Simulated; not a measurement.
# HfTe2 monolayer (1T) under uniaxial strain along the armchair direction, normal to a, with the width clamped, part 2 of 2

Aim: how do the optical modes of HfTe2 monolayer (1T) shift and split under this strain?

DFT PBEsol, scalar-relativistic, plane waves, PAW; PAW set soft_1.

So far, highest optical mode at the zone centre (no LO-TO term) (cm⁻¹): step 5 (modes at rest) 182; step 7 (strain 5 %) 175.

## 9. Modes of this member: uniaxial strain of -3 % along the armchair direction, normal to a, with the width clamped

The zone-centre modes follow for uniaxial strain of -3 % along the armchair direction, normal to a, with the width clamped.

input.yaml reads:

```yaml
crystal:
  lattice:
    - [3.8802843735, 0.0, 0.0]
    - [-1.9401421868, 3.2596120961, 0.0]
    - [0.0, 0.0, 30.424]
  atoms:
    - { symbol: Hf, position: [0.0, 0.0, 0.328687878] }
    - { symbol: Te, position: [0.3365814042, 0.6731628084, 0.3880756455] }
    - { symbol: Te, position: [0.6634185958, 0.3268371916, 0.2693001105] }
  periodic: [true, true, false]
kpoints:
  mp_grid: { grid: [12, 12, 1] }
hamiltonian:
  xc: pbesol
  pseudopotentials: { kind: paw, paw: { folder: soft_1 }, xc_functional: pbe }
scf:
  occupations: { method: methfessel_paxton, width: 0.2 }
output:
  eigenvalues: true
phonons:
  method: dfpt
```

Command:

```
dft run input.yaml --threads 4 --pin off --max-ram 16384MiB --backend cpu --events-out ev --progress --plain --runs-dir out
```

Elapsed: 3.1 min, on 4 threads of Arm Neoverse V1, shared host; peak memory 2.1 GiB.

This step gave:

* sum-rule residual before enforcement: 2.24e-4 eV/Å²
* highest optical mode at the zone centre (no LO-TO term): 186.6 cm⁻¹
* lowest optical zone-centre mode: 99.95 cm⁻¹

Patterns of degenerate modes are one choice out of their space. The modes at Γ (shares of kinetic energy by element, %):

```
mode  frequency (cm⁻¹)  symmetry  Hf %  Te %
   1               0.0  acoustic    41    59
   2               0.0  acoustic    41    59
   3               0.0  acoustic    41    59
   4             100.0        Ag     0   100
   5             100.2        Bu    59    41
   6             100.5        Bg     0   100
   7             103.8        Au    59    41
   8             145.1        Ag     0   100
   9             186.6        Bu    59    41
```

The lowest optical mode is real, 100.0 cm⁻¹, and the highest lies at 186.6 cm⁻¹.

For the highest optical mode at the zone centre (no LO-TO term), step 5 gave 182 cm⁻¹; this run, with strain -3 %, gives 187 cm⁻¹ (+2 %).

## 10. The series together

The members are set side by side, also those not shown above.

Energies are extrapolated to zero smearing, and E0 is that at rest; the cell is clamped and the atoms are relaxed; all runs use 12×12×1 k points and Methfessel-Paxton smearing of 0.2 eV. State of the crystal along the series:

```
strain (%)  E - E0 (meV/atom)
        -3               6.62
        -2              2.775
        -1             0.5635
         0                  0
         1              0.755
         2              2.589
         3              5.415
         4              9.297
         5              14.32
```

Optical modes are counted from below at rest and tracked from member to member by their patterns, and modes that stay within 0.3 cm⁻¹ of each other stand once; labels, where given, are those at rest, then, where named, those of the strained cell; the cell is clamped and the atoms are relaxed; all runs use 12×12×1 k points and Methfessel-Paxton smearing of 0.2 eV. Optical modes along the series:

```
strain (%)  optical mode 1 Eg to Ag single part (cm⁻¹)  optical mode 2 Eg to Bg single part (cm⁻¹)  optical mode 3 Eu to Au single part (cm⁻¹)  optical mode 4 Eu to Bu single part (cm⁻¹)  optical mode 5 A1g to Ag (cm⁻¹)  optical mode 6 A2u to Bu (cm⁻¹)
        -3                                       99.95                                       100.5                                       103.8                                       100.2                            145.1                            186.6
        -2                                       100.5                                       100.7                                       102.6                                       100.7                            145.3                            185.3
        -1                                       100.9                                       100.9                                       102.9                                         102                            144.4                            183.7
         0                                         101                                         101                                       102.2                                       102.2                            142.6                            182.1
         1                                       101.1                                       101.2                                       100.1                                       101.3                              141                            180.8
         2                                       101.2                                       101.4                                       97.31                                       99.96                            139.9                            179.5
         3                                       101.3                                       101.5                                       94.73                                       98.97                            139.1                            178.2
         4                                       101.3                                       101.7                                       92.71                                       98.23                            138.6                            176.8
         5                                       101.2                                       101.8                                        90.9                                       96.92                              138                            175.2
```

Value and slope at zero strain of a cubic (a lower polynomial where under five rows exist) through the rows within 2 % of rest. Slopes at rest:

```
                               mode  frequency (cm⁻¹)  shift per percent of strain (cm⁻¹)
optical mode 1 Eg to Ag single part             101.1                                0.08
optical mode 2 Eg to Bg single part             101.1                                0.15
optical mode 3 Eu to Au single part             102.1                               -1.44
optical mode 4 Eu to Bu single part             102.1                               -0.43
           optical mode 5 A1g to Ag             142.7                               -1.84
           optical mode 6 A2u to Bu             182.1                               -1.46
```

## 11. Results

```
members                                                          : 9
highest optical mode at the zone centre (no LO-TO term), at rest : 182.1 cm⁻¹
optical mode 3 Eu to Au single part, shift per percent           : -1.44 cm⁻¹
optical mode 4 Eu to Bu single part, shift per percent           : -0.43 cm⁻¹
optical mode 5 A1g to Ag, shift per percent                      : -1.84 cm⁻¹
optical mode 6 A2u to Bu, shift per percent                      : -1.46 cm⁻¹
```

In words: The strain lowers the symmetry: the level at 102.2 cm⁻¹ splits, into 90.9 and 96.9 cm⁻¹ at +5 %. Within 2 % of rest several modes bend away from a straight line, so single slopes hold only near rest. The width is clamped, so the contraction across the strain that a free sheet shows is left out. These are harmonic frequencies at zero temperature: anharmonic shifts, linewidths and thermal expansion are left out. Spin-orbit coupling is left out, which can matter for the heavy elements here. With no gap, or one that is small against the smearing, the frequencies hang on the k mesh and the smearing, most of all near Kohn anomalies. A semilocal functional can close a gap that the real compound would have, so the metallic treatment may be an artefact of the level. The starting cell was built on a prototype and not taken from a measurement. The PAW files were made for PBE; the program adapts parts of them to the functional of the run, but their partial waves stay those of PBE, an approximation that was not tested in this session. Only the zone centre was solved, so an instability at another wavevector cannot show here.

[Logs are printed without paths, hosts, clocks, repeated set-up lines and the standing remarks that a program may print on its own settings, such as how far it seeks lower states.]

[Hosts, paths, dates, database ids (printed as entryN), source tags and the programs' standing remarks are cut or masked in the printed files.]
